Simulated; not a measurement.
# Simulated STM of 1T-NbTe2, 2 layers, AB, part 3 of 3

Aim: Tersoff-Hamann images and vacuum spectra of 1T-NbTe2, 2 layers, AB.

Plane-wave DFT, PBE-D3(BJ), built-in PAW (the session's first sound run).

So far. Step 2 (Relaxing the slab): The lattice constant a goes from 4.108 to 3.595 Å.

## Step 3: Images and spectra (continued)

Level of this step: plane-wave DFT, PBE-D3(BJ), built-in PAW; Tersoff-Hamann images.

Projected DOS per atom over height of the atomic layer and energy from the Fermi level. Layers: Te Nb Te Te Nb Te from below.

Ten even steps from '_' (0.15 states/eV) to '@' (2.38 states/eV), each cell a mean:
```
..==....==..
::==....==::
..--....--..
__--____--__
__%%____%%__
..@@....@@..
::**....**::
__--____--__
__..____..__
__++....++__
..==....==..
__..____..__
..::....::..
::::::::::::
++**++++**++
==++++++++==
----::::----
----::::----
--::----::--
::........::
==::====::==
....----....
```
Columns: height of the atomic layer (Å) from 8.5 to 19.1 (not evenly spaced); rows upwards: energy from the Fermi level (eV) from -4.97 to 3.92.

Band density in the ca plane at fractional y = 0.000, with atoms of Nb and Te within 0.2 Å of it.

Values in Å⁻³, 5 rows by 16 columns, each cell a mean:
```
0.00 0.00 0.00 0.00 0.00 0.00 0.00 0.02 0.09 0.10 0.03 0.00 0.01 0.02 0.02 0.01
0.00 0.00 0.00 0.00 0.00 0.00 0.01 0.03 0.03 0.03 0.02 0.01 0.01 0.02 0.02 0.03
0.00 0.00 0.00 0.00 0.00 0.00 0.02 0.03 0.02 0.02 0.02 0.02 0.01 0.01 0.02 0.05
0.00 0.00 0.00 0.00 0.00 0.00 0.01 0.02 0.04 0.05 0.02 0.01 0.01 0.02 0.03 0.02
0.00 0.00 0.00 0.00 0.00 0.00 0.00 0.02 0.11 0.12 0.03 0.00 0.01 0.02 0.01 0.01
```
Columns run along c (16.0 Å, from fractional 0.05 to 0.63 of the cell), rows up along a (3.6 Å). Atoms in or near the plane, at fractional coordinates: Nb at (0.38, 0.00), Te at (0.56, 0.00).

Band density in the ca plane at fractional y = 0.000, with atoms of Nb and Te within 0.2 Å of it.

Ten steps, logarithmic in the rise over the least value, from '0' (0.00 Å⁻³) to '9' (0.30 Å⁻³), each cell a mean:
```
00000000000000011234678999987643235676666655
00000000000000112345677899877654334677777665
00000000000000124566777777777665433456777666
00000000000001234667776666667776543334566677
00000000000001234667776656667776543234556677
00000000000001134566776666667766543445666677
00000000000000123456677788777665434567777666
00000000000000012245678999987653234677666655
00000000000000001134679999987642135775665654
```
Columns run along c (16.0 Å, from fractional 0.05 to 0.63 of the cell), rows up along a (3.6 Å). Atoms in or near the plane, at fractional coordinates: Nb at (0.38, 0.00), Te at (0.56, 0.00).

Band density in the ca plane at fractional y = 0.000, with atoms of Nb and Te within 0.2 Å of it.

Values in Å⁻³, 5 rows by 16 columns, each cell a mean:
```
0.00 0.00 0.00 0.00 0.00 0.00 0.02 0.09 0.31 0.34 0.11 0.03 0.06 0.16 0.12 0.09
0.00 0.00 0.00 0.00 0.00 0.01 0.07 0.12 0.13 0.13 0.13 0.08 0.03 0.09 0.13 0.11
0.00 0.00 0.00 0.00 0.00 0.02 0.10 0.13 0.09 0.08 0.13 0.11 0.03 0.04 0.08 0.12
0.00 0.00 0.00 0.00 0.00 0.01 0.06 0.11 0.17 0.18 0.12 0.06 0.04 0.13 0.14 0.11
0.00 0.00 0.00 0.00 0.00 0.00 0.02 0.08 0.33 0.38 0.11 0.02 0.06 0.15 0.10 0.09
```
Columns run along c (16.0 Å, from fractional 0.05 to 0.63 of the cell), rows up along a (3.6 Å). Atoms in or near the plane, at fractional coordinates: Nb at (0.38, 0.00), Te at (0.56, 0.00).

By hand: a state at energy E under a flat barrier decays with κ = 0.512 √(barrier in eV) Å⁻¹. For the window at +0.8 V the mean barrier is 4.58 − (+0.40) = 4.18 eV, so κ = 1.05 Å⁻¹ for states at the zone centre; the fit gives 1.21 Å⁻¹. It is larger, as for states with momentum along the surface, which decay faster.

Over the biases and setpoints the corrugation runs from 0.015 to 0.55 Å.

## Step 4: Varying the input

A run with a changed input: it repeats the earlier run that gave the images with kpoints.mp_grid.grid from [18, 18, 1] to [4, 4, 1]; its output block differs too.

The input, input.yaml:

```yaml
crystal:
  lattice:
    - [3.5945943202, 0.0, 0.0]
    - [-1.7972971601, 3.1130099976, 0.0]
    - [0.0, 0.0, 27.599126455]
  atoms:
    - { symbol: Te, position: [0.6666666667, 0.3333333333, 0.3079807621] }
    - { symbol: Nb, position: [0.0, 0.0, 0.3761700028] }
    - { symbol: Te, position: [0.3333333333, 0.6666666667, 0.4436156695] }
    - { symbol: Te, position: [0.0, 0.0, 0.5563843447] }
    - { symbol: Nb, position: [0.3333333333, 0.6666666667, 0.6238300046] }
    - { symbol: Te, position: [0.6666666667, 0.3333333333, 0.6920192379] }
kpoints:
  mp_grid: { grid: [4, 4, 1] }
hamiltonian:
  xc: pbe
  dispersion: d3bj
scf:
  occupations: { method: fermi_dirac, width: 0.05 }
  convergence: { dr2_threshold: 1.0e-09 }
  n_extra_bands: 13
efield:
  axis: 3
  dipole_correction: true
  ramp_position: 0.97
  ramp_width: 0.06
output:
  band_densities: [{ e_range: [-2.0, 0] }, { e_range: [0, 2.0] }]
  write_potential: true
  write_density: true
  volumetric_format: npy
```

Started as:

```bash
dft run input.yaml --threads 4 --pin off --max-ram 6144MiB --backend cpu --events-out ev --progress --plain --runs-dir out
```

Numbers of over 12 decimals in the logs are rounded to 6 here.

Output:

```text
[...]
Crystal: 6 atoms, lattice volume = 308.834 Å³
Basis set: ecut = 420 eV, 5949 PW (Γ)
Bands: 58, of which v1, the nominal top of the filled ones, is band 45 counted from 1 (44 counted from 0)
Symmetry: 6 space group operations
k-points: 4 of 16 (time reversal used)
[...]
SCF iter   1: F=—  HF=-37029.882112 eV  |F-HF|=—  |Δ(HF+E_count)|=         —  Δρ=2.25e-3  dr2=9.54e-2  ethr=1.77e-3  p=-0.000 e·Å  D=-5.56e-9 V/Å  ΔV_dip=0.00 eV  dr2_dipole=2.18e-6  V_vac-E_F(+/−)=4.41/4.41 eV  ⟨swp⟩=8.5  Hψ=958  notcnv=0  defer=6
[...]
SCF iter  10: F=-37029.875947 eV  HF=-37029.875947 eV  |F-HF|=2.21e-9  |Δ(HF+E_count)|=   1.70e-8  Δρ=4.76e-7  dr2=2.83e-10  ethr=1.11e-12  p=0.000 e·Å  D=6.06e-8 V/Å  ΔV_dip=-0.00 eV  dr2_dipole=4.31e-14  V_vac-E_F(+/−)=4.40/4.40 eV  ⟨swp⟩=14.8  Hψ=847  notcnv=0
SCF 1 converged in 10 iterations: F = -37029.875947 eV  dr2 = 2.83e-10
[...]
SCF converged after 10 iterations
Free energy (F): -37029.875947 eV
[...]
Internal energy: -37029.861035 eV  (E = F + TS)
E sigma→0 (E₀):  -37029.868491 eV
Entropy (-TS):   -0.014912 eV (-2.485 meV/atom)
Fermi energy:    4.026373 eV
Dipole field:    D = 0.000000 V/Å  (p = 0.000000 e·Å, saw-weighted, corrected)
Work function:   Φ+ = 4.4050 eV   Φ− = 4.4050 eV
[...]
--- Band table (eV) ---
  k-point 0: bands = [... 41 lower, 4.0789, 4.0789, 4.0882, 4.0882, 4.2106, 5.1534, 5.1534, 5.3153, ... 9 higher]
  k-point 1: bands = [... 41 lower, 2.4960, 3.2345, 3.2669, 3.3773, 3.4541, 4.9538, 5.3081, 5.4958, ... 9 higher]
  k-point 2: bands = [... 41 lower, 1.8755, 2.6919, 2.8814, 3.2877, 3.5603, 5.6744, 5.6747, 5.9022, ... 9 higher]
  k-point 3: bands = [... 41 lower, 1.4839, 1.5062, 1.9592, 4.3631, 4.5975, 4.7732, 4.7975, 5.8171, ... 9 higher]
--- Band densities, each state counted as filled ---
  window                                       electrons  max residual (eV)  cut levels
  e_range: [-2, 0]                              7.500000             3.2e-6           0
  e_range: [0, 2]                               9.000000             4.8e-4           0
```

Wall time 2.4 s (4 threads of Arm Neoverse V2, shared host); peak memory 0.61 GiB; 6.9 s of CPU time.

| quantity | this run | earlier run | difference |
| --- | --- | --- | --- |
| work function, upper face (eV) | 4.405 | 4.576 | -0.17 |
| decay constant at -2 V (Å⁻¹) | 1.233 | 1.225 | 0.0078 |
| corrugation at -2 V, setpoint from 3 Å (Å) | 0.4655 | 0.5082 | -0.043 |
| decay constant at +2 V (Å⁻¹) | 1.048 | 1.025 | 0.023 |
| corrugation at +2 V, setpoint from 3 Å (Å) | 0.1439 | 0.1084 | 0.035 |

What moves beyond 0.01 in its unit (for the dipole 0.5 % and 5e-5 e·Å, for corrugations under 0.1 Å a tenth of their size): work function, upper face (-0.171 eV), corrugation at -2 V, setpoint from 3 Å (-0.0428 Å), corrugation at +2 V, setpoint from 3 Å (+0.0354 Å) and decay constant at +2 V (+0.0228 Å⁻¹).

The change shows in the results, which are not taken further.

## Step 5: Varying the input: efield.ramp_width = 0.15

Another changed input: it repeats the earlier run that gave the images with efield.ramp_width from 0.06 to 0.15; its output block differs too.

Changes to input.yaml since step 4:

```diff
@@ -13,3 +13,3 @@
 kpoints:
-  mp_grid: { grid: [4, 4, 1] }
+  mp_grid: { grid: [18, 18, 1] }
 hamiltonian:
@@ -25,3 +25,3 @@
   ramp_position: 0.97
-  ramp_width: 0.06
+  ramp_width: 0.15
 output:
```

Output:

```text
[...]
Crystal: 6 atoms, lattice volume = 308.834 Å³
Basis set: ecut = 420 eV, 5949 PW (Γ)
Bands: 58, of which v1, the nominal top of the filled ones, is band 45 counted from 1 (44 counted from 0)
Symmetry: 6 space group operations
k-points: 37 of 324 (time reversal used)
[...]
SCF iter   1: F=—  HF=-37029.691168 eV  |F-HF|=—  |Δ(HF+E_count)|=         —  Δρ=2.29e-3  dr2=1.49e-1  ethr=1.77e-3  p=-0.007 e·Å  D=-3.94e-3 V/Å  ΔV_dip=0.11 eV  dr2_dipole=1.97e-2  V_vac-E_F(+/−)=4.58/4.46 eV  ⟨swp⟩=8.3  Hψ=9041  notcnv=0  defer=81
[...]
SCF iter   9: F=-37029.682676 eV  HF=-37029.682676 eV  |F-HF|=2.18e-10  |Δ(HF+E_count)|=  9.46e-10  Δρ=2.37e-7  dr2=1.76e-10  ethr=1.11e-12  p=-0.000 e·Å  D=-6.39e-6 V/Å  ΔV_dip=0.00 eV  dr2_dipole=1.84e-12  V_vac-E_F(+/−)=4.58/4.58 eV  ⟨swp⟩=15.1  Hψ=8476  notcnv=0
WARN: efield: at this solve's end the planar-averaged density reaches 1.97e-5 e/Å³ inside the ramp window [0.9338, 0.1562] (bound 1e-5 e/Å³); by the running means of the window's planes the mean density over a ramp is at most 1.92e-5 e/Å³, which is held to the bound (the quickstart, § The vacuum guard, A window that rings); the window's nearer edge stands 4.19 Å from this solve's nearest atom along the axis. Its work [...]
SCF 1 converged in 9 iterations: F = -37029.682676 eV  dr2 = 1.76e-10
[...]
SCF converged after 9 iterations
Free energy (F): -37029.682676 eV
[...]
Internal energy: -37029.645551 eV  (E = F + TS)
E sigma→0 (E₀):  -37029.664113 eV
Entropy (-TS):   -0.037126 eV (-6.188 meV/atom)
Fermi energy:    3.875461 eV
Dipole field:    D = -0.000005 V/Å  (p = -0.000008 e·Å, saw-weighted, corrected)
Work function:   Φ+ = 4.5756 eV   Φ− = 4.5753 eV
[...]
Vacuum region:   at the solve's end the planar-averaged density reaches 1.97e-5 e/Å³ inside the ramp window [0.9338, 0.1562] (bound 1e-5 e/Å³); by the running means of the window's planes the mean density over a ramp is at most 1.92e-5 e/Å³, which is held to the bound (the quickstart, § The vacuum guard, A window that rings)
[...]
--- Band table (eV; the first three rows and the last of 37) ---
  k-point 0: bands = [... 41 lower, 4.0558, 4.0558, 4.0653, 4.0653, 4.1943, 5.1328, 5.1328, 5.2946, ... 9 higher]
  k-point 1: bands = [... 41 lower, 3.8359, 3.8948, 3.9296, 3.9564, 4.1282, 5.1686, 5.1903, 5.2200, ... 9 higher]
  k-point 2: bands = [... 41 lower, 3.1823, 3.5739, 3.6711, 3.7207, 4.0262, 5.0256, 5.2383, 5.3713, ... 9 higher]
  k-point 36: bands = [... 41 lower, 1.3043, 1.4764, 1.4764, 4.5374, 4.8811, 4.8811, 5.1641, 5.3990, ... 9 higher]
--- Band densities, each state counted as filled ---
  window                                       electrons  max residual (eV)  cut levels
  e_range: [-2, 0]                              8.777778             6.5e-6           0
  e_range: [0, 2]                               8.759259             5.0e-4           0
```

Elapsed: 18 s, on 4 threads; peak memory 1.1 GiB; 69 s of CPU time.

This step gave:

- dipole along the normal: -8.39e-6 e·Å

Tip height over the top atom over a1 and a2. Constant current at the density 3.226e-04 e/Å^3, sample bias -2 V.

Values in Å, 12 rows by 16 columns, each cell a mean:
```
2.87 2.87 2.89 2.91 2.92 2.94 2.95 2.96 2.96 2.95 2.94 2.92 2.90 2.89 2.87 2.86
2.90 2.89 2.88 2.87 2.86 2.86 2.85 2.85 2.86 2.86 2.87 2.88 2.89 2.90 2.90 2.90
2.94 2.91 2.87 2.83 2.79 2.76 2.75 2.77 2.79 2.84 2.87 2.91 2.94 2.96 2.96 2.96
2.97 2.93 2.87 2.80 2.74 2.70 2.71 2.76 2.82 2.89 2.95 2.99 3.02 3.03 3.03 3.01
3.00 2.94 2.86 2.79 2.73 2.72 2.76 2.84 2.92 2.99 3.04 3.08 3.10 3.10 3.08 3.05
3.01 2.95 2.86 2.80 2.77 2.80 2.86 2.95 3.01 3.08 3.12 3.14 3.15 3.14 3.12 3.08
3.01 2.94 2.87 2.83 2.84 2.89 2.96 3.04 3.09 3.14 3.17 3.19 3.18 3.16 3.13 3.08
2.99 2.92 2.87 2.87 2.90 2.97 3.03 3.10 3.14 3.18 3.20 3.20 3.19 3.16 3.11 3.06
2.95 2.90 2.88 2.90 2.95 3.02 3.08 3.13 3.17 3.19 3.20 3.19 3.17 3.13 3.08 3.02
2.91 2.89 2.89 2.93 2.98 3.04 3.09 3.13 3.16 3.17 3.17 3.15 3.12 3.08 3.02 2.97
2.88 2.87 2.90 2.94 2.99 3.04 3.07 3.11 3.12 3.12 3.11 3.09 3.05 3.01 2.96 2.91
2.86 2.87 2.90 2.93 2.97 3.00 3.03 3.05 3.05 3.05 3.03 3.00 2.97 2.93 2.90 2.87
```
Columns: a1 from 0 to 0.96; rows upwards: a2 from 0 to 0.96.

Tip height over the top atom over a1 and a2. Constant current at the density 5.210e-04 e/Å^3, sample bias +2 V.

Ten even steps from '_' (2.92 Å) to '@' (3.03 Å):
```
############********++++++++++********############
########******++++++========++++++******##########
######****++++====----------====++++****##########
####****++++==----::::::::----==++++****####%%%%%%
####**++++==--::::......::::--==++++**####%%%%%%%%
##****++==--::....____....::--==++****##%%%%%%%%%%
##**++==--::..__________..::--==++**##%%%%%%%%%%%%
##**++==--::..________..::--==++**##%%%%%%%%%%%%%%
##**++--::..__________..::--++**####%%%%@@@@%%%%##
**++==--::..________..::--==++**##%%%%@@@@@@%%%%##
**++==--::....__....::--==++**##%%%%@@@@@@@@%%%%##
**++==--::::....::::--==++**##%%%%@@@@@@@@@@%%%%##
**++==----::::::----==++**##%%%%@@@@@@@@@@@@%%%%##
**++++==--------==++++**##%%%%@@@@@@@@@@@@@@%%%%##
****++==========++****##%%%%@@@@@@@@@@@@@@@@%%%%##
##**++++++++++++**####%%%%@@@@@@@@@@@@@@@@@@%%%%##
##****++++++****####%%%%@@@@@@@@@@@@@@@@@@@@%%%%##
##************##%%%%%%@@@@@@@@@@@@@@@@@@@@@@%%%%%%
####******####%%%%%%@@@@@@@@@@@@@@@@@@@@@@@@%%%%%%
############%%%%%%@@@@@@@@@@@@@@@@@@@@@@@@@@%%%%%%
##########%%%%%%%%@@@@@@@@@@@@@@@@@@@@@@@@%%%%%%%%
########%%%%%%%%%%%%%%%%%%%%%%%%%%%%%%%%%%%%%%%%%%
########%%%%%%%%%%%%%%%%%%%%%%%%%%%%%%%%%%%%%%%%##
########%%%%%%%%%%##################%%%%%%%%%%####
####################************##################
```
Columns: a1 from 0 to 0.96; rows upwards: a2 from 0 to 0.96.

| quantity | this run | earlier run | difference |
| --- | --- | --- | --- |
| work function, upper face (eV) | 4.576 | 4.576 | 4.4e-5 |
| decay constant at -2 V (Å⁻¹) | 1.225 | 1.225 | 5.2e-6 |
| corrugation at -2 V, setpoint from 3 Å (Å) | 0.5082 | 0.5082 | -7.5e-7 |
| decay constant at +2 V (Å⁻¹) | 1.025 | 1.025 | 2.7e-5 |
| corrugation at +2 V, setpoint from 3 Å (Å) | 0.1084 | 0.1084 | -2.2e-5 |

Nothing in the table moves by 0.01 in its unit.

## Step 6: Outcome

```json
{
 "work function": "4.58 eV",
 "filled states, sample bias -0.8 V, setpoint the mean density at 3 Å": "corrugation 0.40 Å, highest over Te",
 "filled states, sample bias -0.8 V, setpoint the mean density at 4.5 Å": "corrugation 0.10 Å, highest over Te",
 "filled states, sample bias -2 V, setpoint the mean density at 3 Å": "corrugation 0.51 Å, highest over Te",
 "filled states, sample bias -2 V, setpoint the mean density at 4.5 Å": "corrugation 0.14 Å, highest over Te",
 "filled states, sample bias -3 V, setpoint the mean density at 3 Å": "corrugation 0.55 Å, highest over Te",
 "filled states, sample bias -3 V, setpoint the mean density at 4.5 Å": "corrugation 0.17 Å, highest over Te",
 "empty states, sample bias +0.8 V, setpoint the mean density at 3 Å": "corrugation 0.53 Å, highest over Te",
 "empty states, sample bias +0.8 V, setpoint the mean density at 4.5 Å": "corrugation 0.19 Å, highest over Te",
 "empty states, sample bias +2 V, setpoint the mean density at 3 Å": "corrugation 0.11 Å, highest over Te",
 "empty states, sample bias +2 V, setpoint the mean density at 4.5 Å": "corrugation 0.015 Å, highest 2.1 Å off the nearest upper atom (Te)",
 "empty states, sample bias +3 V, setpoint the mean density at 3 Å": "corrugation 0.12 Å, highest 2.1 Å off the nearest upper atom (Te)",
 "empty states, sample bias +3 V, setpoint the mean density at 4.5 Å": "corrugation 0.038 Å, highest 2.1 Å off the nearest upper atom (Te)"
}
```

**Reading.** The bright spots lie over Te in the filled states and over Te or, by bias and height, over a site between the upper atoms in the empty states, with corrugations from 0.015 to 0.55 Å. Between 3 and 5 Å the density falls as exp(−2κz) with κ from 0.89 to 1.28 Å⁻¹, so the current drops by a factor of 5.9 to 13 per ångström. The Tersoff-Hamann model takes an s-wave tip and leaves out forces between tip and sample. The first relaxation ran with spin and lost its moment, and the later runs have none; other magnetic states were not tried. Spin-orbit coupling is left out, which matters for the bands of elements this heavy.

[Logs are printed without paths, hosts, clocks, repeated set-up lines and the standing remarks that a program may print on its own settings, such as how far it seeks lower states.]

[Hosts, paths, dates, database ids (printed as entryN), source tags and the programs' standing remarks are cut or masked in the printed files.]
